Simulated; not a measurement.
# Stack of 2H-MoOSe under Ti2CO2 MXene, unshifted in a perpendicular field

Aim: how the stack of 2H-MoOSe under Ti2CO2 MXene, unshifted screens a field along its normal, and what the field does to its bands. A positive field points along +c.

Program: an electronic-structure code. Level of theory: plane-wave DFT, PBE-D3(BJ), built-in PAW, in the first sound run; inputs show where later runs differ. Results are calculated unless marked as measured.

Report form: the programs' logs are mostly left out.

## 1. The structure

The cell holds 8 atoms: 1 Se, 1 Mo, 3 O, 2 Ti and 1 C. Cell: a = 3.087 Å, b = 3.087 Å, c = 28.509 Å, α = 90.0°, β = 90.0°, γ = 120.0°. Regions: layer 1: 2H-MoOSe, 3 atoms (1 Se, 1 Mo and 1 O); layer 2: Ti2CO2 MXene, 5 atoms (2 O, 2 Ti and 1 C). Vacuum lies along c.

Coordinates:

```cif
data_structure
_symmetry_space_group_name_H-M 'P 1'
_symmetry_Int_Tables_number 1
_cell_length_a 3.0870
_cell_length_b 3.0870
_cell_length_c 28.5091
_cell_angle_alpha 90.000
_cell_angle_beta 90.000
_cell_angle_gamma 120.000
_cell_volume 235.29
loop_
_atom_site_label
_atom_site_type_symbol
_atom_site_fract_x
_atom_site_fract_y
_atom_site_fract_z
_atom_site_occupancy
Se1 Se 0.33333 0.66667 0.31569 1
Mo2 Mo 0.00000 0.00000 0.38263 1
O3 O 0.33333 0.66667 0.41973 1
O4 O 0.33333 0.66667 0.52145 1
Ti5 Ti 0.66667 0.33333 0.55997 1
C6 C 0.00000 0.00000 0.60288 1
Ti7 Ti 0.33333 0.66667 0.64579 1
O8 O 0.66667 0.33333 0.68431 1
```

## 2. Relaxing the slab

The starting cell is a guess, so the in-plane lattice and the atoms are relaxed first, with the slab cut off from its images along the normal. The program lengthens the vector along the normal by itself, so c and the volume that it reports differ from the typed ones.

Contents of input.yaml:

```yaml
crystal:
  lattice:
    - [3.087046, 0.0, 0.0]
    - [-1.543523, 2.6734602587, 0.0]
    - [0.0, 0.0, 28.5091372344]
  atoms:
    - { symbol: Se, position: [0.3333333333, 0.6666666667, 0.3156882625] }
    - { symbol: Mo, position: [0.0, 0.0, 0.3826256628] }
    - { symbol: O, position: [0.3333333333, 0.6666666667, 0.4197277845] }
    - { symbol: O, position: [0.3333333333, 0.6666666667, 0.521449558] }
    - { symbol: Ti, position: [0.6666666667, 0.3333333333, 0.5599725759] }
    - { symbol: C, position: [0.0, 0.0, 0.6028806477] }
    - { symbol: Ti, position: [0.3333333333, 0.6666666667, 0.6457887195] }
    - { symbol: O, position: [0.6666666667, 0.3333333333, 0.6843117375] }
  periodic: [true, true, false]
kpoints:
  mp_grid: { grid: [12, 12, 1] }
hamiltonian:
  xc: pbe
  dispersion: d3bj
scf:
  occupations: { method: fermi_dirac, width: 0.05 }
  convergence: { dr2_threshold: 1.0e-09 }
relax:
  f_tol: 0.004
  max_steps: 90
  cell: {}
output:
  write_potential: true
  write_density: true
  volumetric_format: npy
```

Run with:

```sh
> dft run input.yaml --threads 4 --pin off --max-ram 6144MiB --backend cpu --events-out ev --progress --plain --runs-dir out
```

Elapsed: 2.3 min, on 4 threads of Arm Neoverse V1, shared host; peak memory 0.92 GiB; 9.1 min of CPU time.

The steps of the relaxation:

```csv
step,energy less that of the first step (eV),largest force component (eV/Å),volume (Å³)
1,0.0000,3.5636,369.89
2,-0.6943,2.8775,352.84
3,-0.9469,0.4138,354.83
4,-0.9545,0.0857,354.81
5,-0.9548,0.0192,354.75
6,-0.9548,0.0048,354.81
7,-0.9548,0.0019,354.77
8*,-0.9465,0.0017,354.77
9,-0.9467,0.0012,354.46
10*,-0.9465,0.0012,354.46
```

Relaxation steps marked * repeat the geometry before them on a plane-wave basis chosen anew for their cell, so energy and pressure can jump there.

The run keeps the 6 symmetry operations that it works with, so distortions that break them were not tested.

```
cell as run  before  after  change
      a (Å)   3.087  3.022  -2.1 %
      b (Å)   3.087  3.022  -2.1 %
```

The atoms that moved most (Å, along periodic axes as changes of fractional coordinates times the final cell, across vacuum about the mean position):

```csv
atom,dx,dy,dz,length
O8,0.000,0.000,-0.158,0.158
Se1,0.000,0.000,0.136,0.136
Ti5,0.000,0.000,-0.121,0.121
O4,0.000,0.000,0.074,0.074
O3,0.000,0.000,0.072,0.072
C6,0.000,0.000,-0.044,0.044
Ti7,0.000,0.000,0.033,0.033
Mo2,0.000,0.000,0.008,0.008
```

This step gave:

```yaml
energy_at_zero_smearing: -17385.9362 eV
```

The lattice constant a goes from 3.087 to 3.022 Å.

## 3. Atoms held, field 0

A sawtooth potential applies the field, turning back in the middle of the vacuum. With the dipole correction the typed value is the field outside the slab. The induced dipole is small, so the SCF threshold is tight.

The cell differs from the one that the last finished run ended in (c 44.818 → 28.216 Å).

Contents of input.yaml:

```yaml
crystal:
  lattice:
    - [3.021981197, 0.0, 0.0]
    - [-1.5109905985, 2.6171124864, 0.0]
    - [0.0, 0.0, 28.2156289013]
  atoms:
    - { symbol: Se, position: [0.3333333333, 0.6666666667, 0.3189721566] }
    - { symbol: Mo, position: [0.0, 0.0, 0.3820694127] }
    - { symbol: O, position: [0.3333333333, 0.6666666667, 0.4218237086] }
    - { symbol: O, position: [0.3333333333, 0.6666666667, 0.5246773505] }
    - { symbol: Ti, position: [0.6666666667, 0.3333333333, 0.5567034805] }
    - { symbol: C, position: [0.0, 0.0, 0.602781151] }
    - { symbol: Ti, position: [0.3333333333, 0.6666666667, 0.6488422127] }
    - { symbol: O, position: [0.6666666667, 0.3333333333, 0.6810278434] }
kpoints:
  mp_grid: { grid: [18, 18, 1] }
  band_path:
    path: [[0, 0, 0], [0.5, 0, 0], [0.33333333, 0.33333333, 0], [0, 0, 0]]
    npoints: 16
hamiltonian:
  xc: pbe
  dispersion: d3bj
scf:
  occupations: { method: fermi_dirac, width: 0.05 }
  convergence: { dr2_threshold: 1.0e-10 }
efield:
  axis: 3
  dipole_correction: true
  ramp_position: 0.97
  ramp_width: 0.06
  amplitude: 0
output:
  dos: { projected: true, e_range: [-6, 5] }
  bader: true
  write_potential: true
  write_density: true
  volumetric_format: npy
  elf: true
```

Wall time 44 s (4 threads); peak memory 0.85 GiB.

This step gave:

```yaml
energy_at_zero_smearing: -17385.9389 eV
dipole_along_the_normal: -0.1040 e·Å
gap_along_the_path: 0.3145 eV
smallest_direct_gap_along_the_path: 0.6596 eV
step_between_the_vacuum_levels: 2.379 eV
ionisation_energy_upper_face: 5.833 eV
electron_affinity_upper_face: 5.519 eV
ionisation_energy_lower_face: 3.454 eV
gap_the_smaller_of_path_and_mesh: 0.3144 eV
```

Running mean over a fixed 2.8 Å (it still follows the layers) of the planar mean; the ramp of the sawtooth is left out. Table of electron's electrostatic potential energy less the Fermi level by z:

z (Å), electron's electrostatic potential energy less the Fermi level (eV) and a bar from the least value:
```
      3.5        3.3 ##########################
      4.0        3.3 ##########################
      4.5        3.3 ##########################
      5.0        3.3 ##########################
      5.5        3.3 ##########################
      6.0        3.3 ##########################
      6.5        3.1 ##########################
      7.0        2.1 ########################
      7.5        0.2 #####################
      8.0       -1.8 ##################
      8.5       -3.8 ###############
      9.0       -6.4 ###########
      9.5      -10.3 ####
     10.0      -12.6 #
     10.5      -13.1 
     11.0      -12.4 #
     11.5      -10.3 ####
     12.0       -6.5 ##########
     12.5       -1.8 ##################
     13.0        1.2 #######################
     13.5        1.6 #######################
     14.0       -0.5 ####################
     14.5       -3.6 ###############
     15.0       -6.3 ###########
     15.5       -8.4 #######
     16.0       -9.7 #####
     16.5       -9.4 ######
     17.0       -9.3 ######
     17.5       -9.4 ######
     18.0       -9.7 #####
     18.5       -8.4 #######
     19.0       -6.3 ###########
     19.5       -3.6 ###############
     20.0       -0.4 ####################
     20.5        2.8 #########################
     21.0        5.0 #############################
     21.5        5.6 ##############################
     22.0        5.7 ##############################
     22.5        5.7 ##############################
     23.0        5.7 ##############################
     23.5        5.7 ##############################
     24.0        5.7 ##############################
     24.5        5.7 ##############################
     25.0        5.7 ##############################
```

The density of states has structure finer than the step of the table below, so its rows give means over 0.2 eV, whole bins alone (the curve runs from -6 to 1.64 eV). Peaks (eV: height): -5.72: 14.1, -5.61: 15.8, -4.84: 13.9, -4.65: 14.9, -4.18: 17.8, -3.79: 22.8, 1.53: 16.1.

The density of states by energy, zero at the Fermi level of the run, which the smearing sets inside the gap; means over each step:

```csv
energy (eV),density of states (states/eV a cell)
-5.8,10.8
-5.6,9.53
-5.4,7.29
-5.2,7.89
-5.0,3.66
-4.8,8.99
-4.6,11.2
-4.4,7.62
-4.2,7.93
-4.0,3.43
-3.8,7.53
-3.6,3.00
-3.4,2.75
-3.2,3.36
-3.0,3.96
-2.8,4.42
-2.6,4.11
-2.4,2.73
-2.2,2.76
-2.0,5.73
-1.8,7.84
-1.6,2.92
-1.4,1.75
-1.2,1.94
-1.0,1.16
-0.8,0.763
-0.6,0.324
-0.4,0.189
-0.2,0.0715
0.0,0
0.2,0.591
0.4,6.08
0.6,7.36
0.8,3.23
1.0,1.88
1.2,6.41
1.4,7.82
```

Projected DOS per atom over height of the atomic layer and energy from the Fermi level. Layers: Se Mo O O Ti C Ti O from below.

Ten even steps from '_' (0.00 states/eV) to '@' (2.84 states/eV), each cell a mean:
```
..##::__@@__@@__
::##____..__..__
..::____==__==__
--@@..__::__::__
________________
________________
________________
__________..____
__________::____
__==::__..--..__
..++::....++....
__..____..--..__
----__....::....
....__....::....
::..__..........
%%--==__________
..____**..__..##
::....%%::..--%%
..__::%%------##
....====::..::==
..--##**::__::**
::==**==::..::--
```
Columns: height of the atomic layer (Å) from 9 to 19.2 (not evenly spaced); rows upwards: energy from the Fermi level (eV) from -5.96 to 1.6.

The electronic bands at the labelled points (eV, zero at the Fermi level of the run, which the smearing sets inside the gap):

| point | band 35 | band 36 | band 37 | band 38 | band 39 | band 40 | band 41 | band 42 |
| --- | --- | --- | --- | --- | --- | --- | --- | --- |
| Γ | -1.26 | -0.68 | -0.11 | -0.11 | 0.55 | 0.55 | 1.37 | 1.37 |
| halfway | -2.67 | -1.82 | -1.53 | -1.47 | 0.47 | 0.52 | 1.24 | 1.38 |
| M | -2.42 | -1.98 | -1.83 | -1.64 | 0.24 | 0.71 | 1.30 | 1.51 |
| halfway | -3.44 | -2.56 | -2.25 | -1.69 | 0.47 | 0.79 | 1.49 | 1.52 |
| K | -3.23 | -2.92 | -2.88 | -1.88 | 0.21 | 1.07 | 1.47 | 1.50 |
| halfway | -2.93 | -2.24 | -1.79 | -1.63 | 0.38 | 0.69 | 1.22 | 1.56 |
| Γ | -1.26 | -0.68 | -0.11 | -0.11 | 0.55 | 0.55 | 1.37 | 1.37 |

Valence density in the ca plane at fractional y = 0.667, with atoms of Se and O and Ti within 0.2 Å of it. It is the smooth field of the valence electrons, not physical close to the nuclei.

Ten steps, logarithmic in the rise over the least value, from '0' (0 e/Å³) to '9' (29 e/Å³), each cell a mean:
```
00001111233210000000011222221111221000000000
00001111233210000000011222221111221000000000
00012221122221100000121111111122111000000000
00124542111244310002443111112455210000000000
00248973211366520013665210013677410000000000
00248973211466520014665210013677510000000000
00135642111244310002443211112455310000000000
00012222122222100001122111111122110000000000
```
Columns run along c (16.0 Å, from fractional 0.26 to 0.82 of the cell), rows up along a (3.0 Å). Atoms in or near the plane, at fractional coordinates: Se at (0.32, 0.33), O at (0.42, 0.33), O at (0.52, 0.33), Ti at (0.65, 0.33).

Electrostatic potential energy in the ca plane at fractional y = 0.667, with atoms of Se and O and Ti within 0.2 Å of it. With pseudopotentials it is smooth inside the atoms' cores, unlike the true potential.

Ten even steps from '0' (-37 eV) to '9' (9 eV), each cell a mean:
```
88887633689999999986557888888889999999999999
88887533579999999976557888888889999999999999
76677766789999999987678888766789999999999999
44446777744899998546888886311478999999999999
46645888400399995002889984000158999999999999
46654888300399994002889984000158999999999999
44446777633799998326888886201378999999999999
75567766788999999887778888655789999999999999
```
Columns run along c (16.0 Å, from fractional 0.30 to 0.86 of the cell; values clipped at the 3rd and 97th percentile), rows up along a (3.0 Å). Atoms in or near the plane, at fractional coordinates: Se at (0.32, 0.33), O at (0.42, 0.33), O at (0.52, 0.33), Ti at (0.65, 0.33).

ELF in the ca plane at fractional y = 0.667, with atoms of Se and O and Ti within 0.2 Å of it. It is the smooth field of the valence electrons, not physical close to the nuclei.

Ten even steps from '0' (0.00) to '9' (0.89), each cell a mean:
```
00000000000000001234432244111000001101225786
00000000000000000123331244110000000101225786
00000000000000124677764222245410035541114663
00000000000001368997786312689850168986212422
00000000000002589984367315867970179668411114
00000000000002589983266315857970279668511114
00000000000001479997787313789850169987212322
00000000000000135788775222356520036652114663
```
Columns run along c (16.0 Å, from fractional 0.07 to 0.63 of the cell), rows up along a (3.0 Å). Atoms in or near the plane, at fractional coordinates: Se at (0.32, 0.33), O at (0.42, 0.33), O at (0.52, 0.33).

The gap is 0.31 eV, with the valence edge 5.83 eV and the conduction edge 5.52 eV under the upper vacuum level.

## 4. Atoms held, field 0.1 V/Å

Edit input.yaml of step 3 so:

```diff
@@ -30,6 +30,4 @@
   ramp_width: 0.06
-  amplitude: 0
+  amplitude: 0.1
 output:
-  dos: { projected: true, e_range: [-6, 5] }
-  bader: true
   write_potential: true
@@ -37,2 +35 @@
   volumetric_format: npy
-  elf: true
```

Wall time 35 s (4 threads); peak memory 0.82 GiB; 2.3 min of CPU time.

The dipole is -0.0565 e·Å, 0.0474 e·Å from its value without field, and the gap 0.209 eV.

## 5. Single point, field -0.1 V/Å

Edit input.yaml of step 4 so:

```diff
@@ -30,3 +30,3 @@
   ramp_width: 0.06
-  amplitude: 0.1
+  amplitude: -0.1
 output:
```

Elapsed: 34 s, on 4 threads; peak memory 0.82 GiB; 2.2 min of CPU time.

The dipole is -0.149 e·Å, -0.0453 e·Å from its value without field, and the gap 0.349 eV.

## 6. Single point, field 0.2 V/Å

Edit input.yaml of step 5 so:

```diff
@@ -30,3 +30,3 @@
   ramp_width: 0.06
-  amplitude: -0.1
+  amplitude: 0.2
 output:
```

Wall time 36 s (4 threads); peak memory 0.82 GiB.

The dipole is -0.00779 e·Å, 0.0962 e·Å from its value without field, and the gap 0.131 eV.

## 7. Atoms held, field -0.2 V/Å

Edit input.yaml of step 6 so:

```diff
@@ -30,3 +30,3 @@
   ramp_width: 0.06
-  amplitude: 0.2
+  amplitude: -0.2
 output:
```

It took 34 s on 4 threads; peak memory 0.82 GiB; 2.2 min of CPU time.

The dipole is -0.193 e·Å, -0.0894 e·Å from its value without field, and the gap 0.349 eV.

## 8. Atoms held, field 0.35 V/Å

Edit input.yaml of step 7 so:

```diff
@@ -30,4 +30,6 @@
   ramp_width: 0.06
-  amplitude: -0.2
+  amplitude: 0.35
 output:
+  dos: { projected: true, e_range: [-6, 5] }
+  bader: true
   write_potential: true
@@ -35 +37,2 @@
   volumetric_format: npy
+  elf: true
```

Elapsed: 57 s, on 4 threads; peak memory 0.83 GiB.

The dipole is 0.0664 e·Å, 0.170 e·Å from its value without field, and the gap 0.036 eV.

## 9. Response, atoms held

This step: plane-wave DFT, PBE-D3(BJ), built-in PAW; response to a field along the normal, atoms held.

The dipoles give the slope, and the difference of two potentials shows where the field is screened.

This step gave:

```
equivalent conductor thickness p/(ε₀AE) : 10.61 Å
distance between the outer atoms        : 10.22 Å
```

Dipole of the cell against applied field:

| applied field (V/Å) | dipole of the cell (e·Å) |
| --- | --- |
| -0.200 | -0.193 |
| -0.100 | -0.149 |
| 0.000 | -0.104 |
| 0.100 | -0.0565 |
| 0.200 | -0.00779 |
| 0.350 | 0.0664 |

Local field over the applied field, running mean. From the potentials at -0.1 and 0.1 V/Å; running mean over 2.5 Å. The local field over applied field by z:

```csv
z (Å),local field over applied field
4.5,0.998
5.0,0.995
5.5,0.985
6.0,0.959
6.5,0.896
7.0,0.774
7.5,0.609
8.0,0.430
8.5,0.255
9.0,0.123
9.5,0.0598
10.0,0.0348
10.5,0.0387
11.0,0.0762
11.5,0.142
12.0,0.230
12.5,0.331
13.0,0.397
13.5,0.405
14.0,0.358
14.5,0.266
15.0,0.168
15.5,0.0898
16.0,0.0487
16.5,0.0340
17.0,0.0376
17.5,0.0437
18.0,0.0715
18.5,0.133
19.0,0.248
19.5,0.404
20.0,0.579
20.5,0.745
21.0,0.880
21.5,0.957
22.0,0.987
22.5,0.996
23.0,0.999
23.5,1.000
24.0,1.000
```

The induced electron density oscillates, so the rows of the table below give means over windows of 1 Å about each position, cut where the curve ends. Its maxima inside the range that stand out by 2 % of the span (Å: e/Å³ per V/Å): 7.9: 0.00369, 10.7: 0.00101, 11.9: -9.6e-4, 14.3: 0.00251, 15.0: 0.00113, 16.3: 4.9e-4, 18.4: 1.8e-4, 19.3: -0.00151. Its minima: 10.0: -0.00104, 11.6: -0.00130, 12.5: -0.00252, 14.7: 8.6e-4, 15.7: -1.3e-4, 17.8: -5.5e-4, 19.1: -0.00176, 19.8: -0.00385.

Electrons, planar mean, per unit field. The induced electron density by z; means over each step:

```
z (Å)  induced electron density (e/Å³ per V/Å)
    5                                   2.7e-5
    6                                   2.3e-4
    7                                  0.00145
    8                                  0.00300
    9                                   8.9e-4
   10                                  -5.2e-4
   11                                   4.7e-5
   12                                 -0.00153
   13                                 -0.00108
   14                                  0.00184
   15                                   8.7e-4
   16                                   2.2e-4
   17                                  -1.3e-4
   18                                  -2.1e-4
   19                                 -0.00132
   20                                 -0.00302
   21                                  -7.1e-4
   22                                  -6.7e-5
   23                                  -4.9e-6
   24                                  -5.0e-7
```

The smaller of the gaps on the path and on the k-mesh, counted as 0 under 0.03 eV. Table of gap by applied field:

| applied field (V/Å) | gap (eV) |
| --- | --- |
| -0.200 | 0.349 |
| -0.100 | 0.349 |
| 0.000 | 0.314 |
| 0.100 | 0.208 |
| 0.200 | 0.131 |
| 0.350 | 0.0363 |

By hand: between -0.1 and 0.1 V/Å the dipole changes by 0.09273 e·Å, a slope of 0.4637 e·Å²/V. A perfect conductor of thickness t has p = ε₀AEt, so t = 180.95 × 0.4637 / 7.909 = 10.61 Å (e/ε₀ = 180.95 V·Å, A in Å²).

The induced dipole is that of a conductor 10.61 Å thick.

## 10. Relaxing in the field, field 0.1 V/Å

This step: plane-wave DFT, PBE-D3(BJ), built-in PAW.

Now the atoms may follow the field. A weak field makes forces of meV/Å to tens of meV/Å, so the force tolerance is set well below the usual one.

Edit input.yaml of step 8 so:

```diff
@@ -15,6 +15,3 @@
 kpoints:
-  mp_grid: { grid: [18, 18, 1] }
-  band_path:
-    path: [[0, 0, 0], [0.5, 0, 0], [0.33333333, 0.33333333, 0], [0, 0, 0]]
-    npoints: 16
+  mp_grid: { grid: [12, 12, 1] }
 hamiltonian:
@@ -30,6 +27,7 @@
   ramp_width: 0.06
-  amplitude: 0.35
+  amplitude: 0.1
+relax:
+  f_tol: 0.001
+  max_steps: 60
 output:
-  dos: { projected: true, e_range: [-6, 5] }
-  bader: true
   write_potential: true
@@ -37,2 +35 @@
   volumetric_format: npy
-  elf: true
```

Elapsed: 34 s, on 4 threads; peak memory 0.66 GiB; 2.2 min of CPU time.

Hardly anything moved in the relaxation; the energy changed by under 0.2 meV an atom.

This step gave:

- energy at zero smearing: -17385.9298 eV
- dipole along the normal: -0.05421 e·Å

The relaxation took 5 steps and lowered the energy by 6.5e-5 eV; the largest force on the free atoms ends at 2.4e-5 eV/Å.

The dipole is -0.0542 e·Å, 0.0498 e·Å from its value without field, and the gap on the mesh 0.237 eV.

## 11. Relaxing in the field, field -0.1 V/Å

The opposite sign, again from the field-free geometry; the difference of the two cancels what relaxes without a field.

Edit input.yaml of step 10 so:

```diff
@@ -27,3 +27,3 @@
   ramp_width: 0.06
-  amplitude: 0.1
+  amplitude: -0.1
 relax:
```

It took 30 s on 4 threads; peak memory 0.66 GiB; 1.9 min of CPU time.

Hardly anything moved in the relaxation; the energy changed by under 0.2 meV an atom.

Numbers from this step:

```
energy at zero smearing : -17385.9509 eV
dipole along the normal : -0.1509 e·Å
```

The relaxation took 4 steps and lowered the energy by 8.2e-5 eV; the largest force on the free atoms ends at 3.7e-4 eV/Å.

The dipole is -0.151 e·Å, -0.0470 e·Å from its value without field, and the gap on the mesh 0.348 eV.

(Part 1 of 2 ends here.)

[Logs are printed without paths, hosts, clocks, repeated set-up lines and the standing remarks that a program may print on its own settings, such as how far it seeks lower states.]

[Hosts, paths, dates, database ids (printed as entryN), source tags and the programs' standing remarks are cut or masked in the printed files.]

[Maps of the electrostatic potential energy from the program leave out the sawtooth potential of an applied field or a dipole correction, so their vacuum need not be flat; planar profiles and work functions include it.]

[The density of states shown here was stored with 400 of the rows of the run's finer table, so its peaks can read low, often by over a quarter, or be missed, and its means over a window can be off by a tenth or more.]
